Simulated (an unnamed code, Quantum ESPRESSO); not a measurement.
# The work function of Ba(100), 5 layers, one monolayer of H on top sites, level by level, part 6 of 7

How much energy does it take to lift an electron out of Ba(100), 5 layers, one monolayer of H on top sites, and how far do the settings matter?

Quantum ESPRESSO 7.5; plane-wave DFT, PBE, GBRV ultrasoft pseudopotentials; geometry and cross-check by the unnamed code with PAW datasets.

So far. Step 10 (Ground state: LDA, PseudoDojo norm-conserving): The upper face goes from 5.702 eV (PBE, GBRV) to 5.777 eV, a change of +0.075 eV. Step 11 (Ground state: LDA, GBRV ultrasoft): The upper face goes from 5.702 eV (PBE, GBRV) to 5.779 eV, a change of +0.077 eV.

## 15. SCF with pw.x, with degauss = 0.002, ecutwfc = 20 and ecutrho = 160

A sensitivity test on the input.

The input, scf.w0.in:

```
&control
  prefix = 'scf.w0'
  outdir = './out'
  pseudo_dir = './pseudo'
  calculation = 'scf'
  tprnfor = .true.
  tefield = .true.
  dipfield = .true.
/
&system
  ibrav = 0
  nat = 6
  ntyp = 2
  ecutwfc = 20
  ecutrho = 160
  occupations = 'smearing'
  smearing = 'mv'
  degauss = 0.002
  edir = 3
  emaxpos = 0.97
  eopreg = 0.04
  eamp = 0.0
/
&electrons
  conv_thr = 1e-07
  mixing_beta = 0.4
  electron_maxstep = 120
  mixing_mode = 'local-TF'
/
ATOMIC_SPECIES
  Ba  137.3270  ba_pbe_v1.uspp.F.UPF
  H   1.0080  h_pbe_v1.4.uspp.F.UPF
CELL_PARAMETERS angstrom
  5.02000000000000 0.00000000000000 0.00000000000000
  0.00000000000000 5.02000000000000 0.00000000000000
  0.00000000000000 0.00000000000000 29.04000000000000
ATOMIC_POSITIONS crystal
  Ba  0.000000000000 0.000000000000 0.285812672200
  Ba  0.500000000000 0.500000000000 0.372245179100
  Ba  0.000000000000 0.000000000000 0.458677686000
  Ba  0.500000000000 0.500000000000 0.547459014048
  Ba  -0.000000000000 0.000000000000 0.655512495902
  H   -0.000000000000 0.000000000000 0.731630357825
K_POINTS automatic
  6 6 1 0 0 0
```

Launch:

```console
> OMP_NUM_THREADS=1 mpirun -n 4 pw.x -nk 2 -in scf.w0.in > scf.w0.out
```

Output:

```text
[banner, memory and clock lines left out]
Program PWSCF v.7.5 starts
[citation notice left out]

[...]
bravais-lattice index     =            0
     lattice parameter (alat)  =       9.4864  a.u.
     unit-cell volume          =    4938.5636 (a.u.)^3
     number of atoms/cell      =            6
     number of atomic types    =            2
     number of electrons       =        51.00
     number of Kohn-Sham states=           31
     kinetic-energy cutoff     =      20.0000  Ry
     charge density cutoff     =     160.0000  Ry
     scf convergence threshold =      1.0E-07
     mixing beta               =       0.4000
     number of iterations used =            8  local-TF  mixing
     Exchange-correlation=  SLA  PW   PBX  PBC
                           (   1   4   3   4   0   0   0)

[...]
PseudoPot. # 1 for Ba read from file:
     ./pseudo/ba_pbe_v1.uspp.F.UPF
     Pseudo is Ultrasoft + core correction, Zval = 10.0
     Generated by new atomic code, or converted to UPF format
     Using radial grid of  907 points,  7 beta functions with:
                l(1) =   0
                l(2) =   0
                l(3) =   1
                l(4) =   1
                l(5) =   2
                l(6) =   2
                l(7) =   3
     Q(r) pseudized with  6 coefficients,  rinner =    1.700   1.700   1.700
                                                       1.700   1.700   1.700
                                                       1.700

     PseudoPot. # 2 for H  read from file:
     ./pseudo/h_pbe_v1.4.uspp.F.UPF
     Pseudo is Ultrasoft, Zval =  1.0
     Generated by new atomic code, or converted to UPF format
     Using radial grid of  615 points,  2 beta functions with:
                l(1) =   0
                l(2) =   0
     Q(r) pseudized with  8 coefficients,  rinner =    0.700

     atomic species   valence    mass     pseudopotential
     Ba               10.00   137.32700     Ba( 1.00)
     H                 1.00     1.00800     H ( 1.00)

     No symmetry found

[...]
number of k points=    20  Marzari-Vanderbilt smearing, width (Ry)=  0.0020
[...]
Dense  grid:   168565 G-vectors     FFT dimensions: (  40,  40, 225)

     Smooth grid:    59709 G-vectors     FFT dimensions: (  27,  27, 160)

     Check: negative core charge=   -0.000001

     Initial potential from superposition of free atoms

     starting charge      50.9250, renormalised to      51.0000

     negative rho (up, down):  4.817E-01 0.000E+00

     Adding external electric field

     Computed dipole along edir(3) :
        Dipole               -0.0215 Ry au,         -0.0547 Debye
        Dipole field         -0.0001 Ry au,

        Potential amp.        0.0058 Ry
        Total length         52.6825 bohr

     Starting wfcs are   66 randomized atomic wfcs

     Self-consistent Calculation

     iteration #  1     ecut=    20.00 Ry     beta= 0.40
     Davidson diagonalization with overlap
     ethr =  1.00E-02,  avg # of iterations =  1.2

     negative rho (up, down):  4.758E-01 0.000E+00

     Adding external electric field

     Computed dipole along edir(3) :
        Dipole               -0.0761 Ry au,         -0.1933 Debye
        Dipole field         -0.0002 Ry au,

        Potential amp.        0.0204 Ry
        Total length         52.6825 bohr

     total energy              =    -352.45437872 Ry
     estimated scf accuracy    <       0.85778715 Ry

     iteration #  2     ecut=    20.00 Ry     beta= 0.40
[...]
negative rho (up, down):  4.706E-01 0.000E+00

[...]
Dipole               -0.1807 Ry au,         -0.4593 Debye
[...]
total energy              =    -352.39638608 Ry
     estimated scf accuracy    <       0.47354561 Ry

     iteration #  3     ecut=    20.00 Ry     beta= 0.40
[...]
negative rho (up, down):  4.722E-01 0.000E+00

[...]
Dipole               -0.4001 Ry au,         -1.0168 Debye
[...]
total energy              =    -352.37833185 Ry
     estimated scf accuracy    <       0.21384922 Ry

     iteration #  4     ecut=    20.00 Ry     beta= 0.40
[...]
negative rho (up, down):  4.702E-01 0.000E+00

[...]
Dipole               -0.4333 Ry au,         -1.1012 Debye
[...]
total energy              =    -352.39788722 Ry
     estimated scf accuracy    <       0.08462167 Ry

     iteration #  5     ecut=    20.00 Ry     beta= 0.40
[...]
negative rho (up, down):  4.662E-01 0.000E+00

[...]
Dipole               -0.5323 Ry au,         -1.3529 Debye
[...]
total energy              =    -352.39446705 Ry
     estimated scf accuracy    <       0.06223192 Ry

     iteration #  6     ecut=    20.00 Ry     beta= 0.40
[...]
negative rho (up, down):  4.645E-01 0.000E+00

[...]
Dipole               -0.8046 Ry au,         -2.0450 Debye
[...]
total energy              =    -352.39315549 Ry
     estimated scf accuracy    <       0.03183532 Ry

[...]
iteration # 22     ecut=    20.00 Ry     beta= 0.40
[...]
negative rho (up, down):  4.647E-01 0.000E+00

[...]
Dipole               -0.8888 Ry au,         -2.2590 Debye
[...]
total energy              =    -352.39640017 Ry
     estimated scf accuracy    <       0.00000054 Ry

     iteration # 23     ecut=    20.00 Ry     beta= 0.40
[...]
negative rho (up, down):  4.647E-01 0.000E+00

[...]
Dipole               -0.8890 Ry au,         -2.2596 Debye
[...]
total energy              =    -352.39640021 Ry
     estimated scf accuracy    <       0.00000023 Ry

     iteration # 24     ecut=    20.00 Ry     beta= 0.40
[...]
negative rho (up, down):  4.647E-01 0.000E+00

[...]
Dipole               -0.8889 Ry au,         -2.2594 Debye
[...]
total energy              =    -352.39640014 Ry
     estimated scf accuracy    <       0.00000010 Ry

     iteration # 25     ecut=    20.00 Ry     beta= 0.40
[...]
negative rho (up, down):  4.647E-01 0.000E+00

[...]
Dipole               -0.8889 Ry au,         -2.2592 Debye
[...]
End of self-consistent calculation

          k = 0.0000 0.0000 0.0000 (  7479 PWs)   bands (ev):

   -29.1337 -28.7658 -28.4854 -28.4077 -28.3189 -14.3388 -14.2242 -14.2242
   -13.9411 -13.9125 -13.9125 -13.7268 -13.6478 -13.6478 -13.5621 -13.5593
   -13.5593 -13.4808 -13.4808 -13.3416  -2.1405  -1.5681  -0.8138  -0.3078
    -0.0384   0.0233   0.0384   0.4836   1.0979   1.2117   1.8895

          k = 0.0000 0.1667 0.0000 (  7471 PWs)   bands (ev):

   -29.1330 -28.7649 -28.4839 -28.4082 -28.3183 -14.3391 -14.2453 -14.2205
   -13.9449 -13.9388 -13.9058 -13.7217 -13.6770 -13.6410 -13.5776 -13.5583
   -13.5423 -13.4949 -13.4914 -13.3398  -1.9033  -1.3807  -0.7091  -0.2575
     0.0517   0.1749   0.1997   0.5678   1.0725   1.2069   1.6329

[...]
the Fermi energy is     0.4232 ev

!    total energy              =    -352.39640014 Ry
     estimated scf accuracy    <          3.7E-09 Ry
     smearing contrib. (-TS)   =      -0.00016143 Ry
     internal energy E=F+TS    =    -352.39623871 Ry

     The total energy is F=E-TS. E is the sum of the following terms:
     one-electron contribution =   -1023.06988847 Ry
     hartree contribution      =     512.38210392 Ry
     xc contribution           =    -138.56114845 Ry
     ewald contribution        =     296.85068397 Ry
     electric field correction =       0.00201033 Ry

     convergence has been achieved in  25 iterations

     negative rho (up, down):  4.647E-01 0.000E+00

     Forces acting on atoms (cartesian axes, Ry/au):

     atom    1 type  1   force =     0.00000006   -0.00000001   -0.00212997
     atom    2 type  1   force =     0.00000002    0.00000001    0.00623765
     atom    3 type  1   force =    -0.00000001   -0.00000001   -0.00442313
     atom    4 type  1   force =     0.00000003   -0.00000006   -0.00000031
     atom    5 type  1   force =    -0.00000011    0.00000008   -0.00051654
     atom    6 type  2   force =     0.00000001   -0.00000001    0.00083231

     Total force =     0.007998     Total SCF correction =     0.000157

[...]
```

The changed values were drawn from a wide range, not chosen for quality; the comparison shows what they did here together.

Beside the run it was changed from:

| quantity | this run | unchanged run | difference |
| --- | --- | --- | --- |
| dipole along the normal (e·Å) | -0.4704 | -0.4654 | -0.0050 |
| free energy (eV) | -4794.597 | -4794.986 | 0.39 |
| SCF iterations | 25 | 23 |  |

The free energy moves by +65 meV an atom.

The physical values in this table move by up to 1.1 %.

## 16. Electrostatic potential

The same post-processing, on the changed run.

The input, scf.w0.pot.in:

```
&inputpp
  prefix = 'scf.w0'
  outdir = './out'
  filplot = 'scf.w0.pot.dat'
  plot_num = 11
/
```

Launch:

```console
> OMP_NUM_THREADS=1 mpirun -n 4 pp.x -in scf.w0.pot.in > scf.w0.pot.out
```

Beside the run it was changed from:

| quantity | this run | unchanged run | difference |
| --- | --- | --- | --- |
| work function of the upper face (eV) | 5.688 | 5.696 | -0.0078 |
| work function of the lower face (eV) | 2.309 | 2.352 | -0.043 |
| upper vacuum line continued to the top atoms, over the Fermi level (eV) | 5.688 | 5.696 | -0.0080 |
| lower vacuum line continued to the bottom atoms, over the Fermi level (eV) | 2.293 | 2.337 | -0.044 |

Levels move by up to 44 meV, a modest change.

(Part 6 of 7 ends here.)

[Logs are printed without paths, hosts, clocks, repeated set-up lines and the standing remarks that a program may print on its own settings, such as how far it seeks lower states.]

[Hosts, paths, dates, database ids (printed as entryN), source tags and the programs' standing remarks are cut or masked in the printed files.]

[Maps of the electrostatic potential energy from the unnamed code leave out the sawtooth potential of an applied field or a dipole correction, so their vacuum need not be flat; planar profiles and work functions include it.]
